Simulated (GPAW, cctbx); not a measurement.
# Ta under hydrostatic strain (PBE): the 011 structure factor

Question: how do the X-ray and electron structure factors of 011 follow the lattice constant, and does the bonding part keep its size?

Ta (Im-3m, 2 atoms in the cube) is run at 7 fixed lattice constants; settings at the smallest: PBE, 600 eV, 13×13×13 k-points, Fermi–Dirac width 0.1 eV. All densities: GPAW, PBE, all-electron density rebuilt from PAW, static atoms, no spin–orbit coupling; “free” means superposed spherical PBE atoms. F and V are absolute values.

```csv
a (Å),d (Å),F free (e),F crystal (e),ΔF (e),V free (V),V crystal (V),Δρ at the bond midpoint (e/Å³)
3.1872,2.2537,120.09,119.88,-0.21,18.629,18.782,+0.02
3.2370,2.2889,120.57,120.34,-0.23,18.004,18.165,+0.02
3.2802,2.3195,120.97,120.73,-0.24,17.485,17.652,+0.02
3.3200,2.3476,121.34,121.09,-0.25,17.025,17.195,+0.02
3.3632,2.3781,121.72,121.46,-0.26,16.543,16.721,+0.02
3.4528,2.4415,122.49,122.20,-0.29,15.603,15.794,+0.02
```

**Problem.** Fit |V(011)| of the crystal against a and predict it at a = 3.4063 Å.

Take x = a − 3.3. Least squares by hand for |V| = A + B·x, n = 6: Σx = 0.04040, Σy = 104.3090, Σx² = 0.044827, Σxy = 0.2015. B = (nΣxy − ΣxΣy)/(nΣx² − (Σx)²) = -11.2417, A = (Σy − BΣx)/n = 17.4605. Residuals: +0.053, -0.004, -0.031, -0.041, -0.029, +0.051 V.

At x = 0.1063 the line gives 16.266 V.

A parabola through the same points has an x² coefficient of +5.2191 (r.m.s. residual 0.001, against 0.039 for the line) and gives 16.264 V.

The withheld run gives 16.266 V: the line misses by 0.000 and the parabola by -0.002 V, on a range of 2.988 V across the series. The line's close hit is chance: its residuals are curved and cross zero near this point. Its full row: a (Å) 3.4063, d (Å) 2.4086, F free (e) 122.10, F crystal (e) 121.82, ΔF (e) -0.27, V free (V) 16.082, V crystal (V) 16.266, Δρ at the bond midpoint (e/Å³) +0.02.

|V| falls by 0.373 V, or 2.2 %, for each per cent of expansion. The bonding part ΔF goes from -0.21 e at the smallest cell to -0.29 e at the largest, so it grows as the cell expands. In V it is worth +0.8 to +1.2 %.

Measured cost of this study's runs, whether or not they are used above (Ta), on shared hosts:

| program | run | level | atoms | k-mesh | cutoff | hardware | runs | wall time |
| --- | --- | --- | --- | --- | --- | --- | --- | --- |
| GPAW | SCF and density | PBE | 1 | 13×13×13 | 600 eV | 4 MPI ranks of Arm Neoverse V2 | 3 | 5 to 6.5 s each |
| cctbx | structure factors | – | – | – | – | 1 thread of Arm Neoverse V2 | 7 | 0.23 to 0.28 s each |
| GPAW | SCF and density | PBE | 1 | 12×12×12 | 600 eV | 4 MPI ranks of Arm Neoverse V2 | 4 | 6.6 to 7 s each |

Each time is that of one step. Some steps read the files of earlier runs, which need not all be listed here.

[Logs are printed without paths, hosts, clocks, repeated set-up lines and the standing remarks that a program may print on its own settings, such as how far it seeks lower states.]
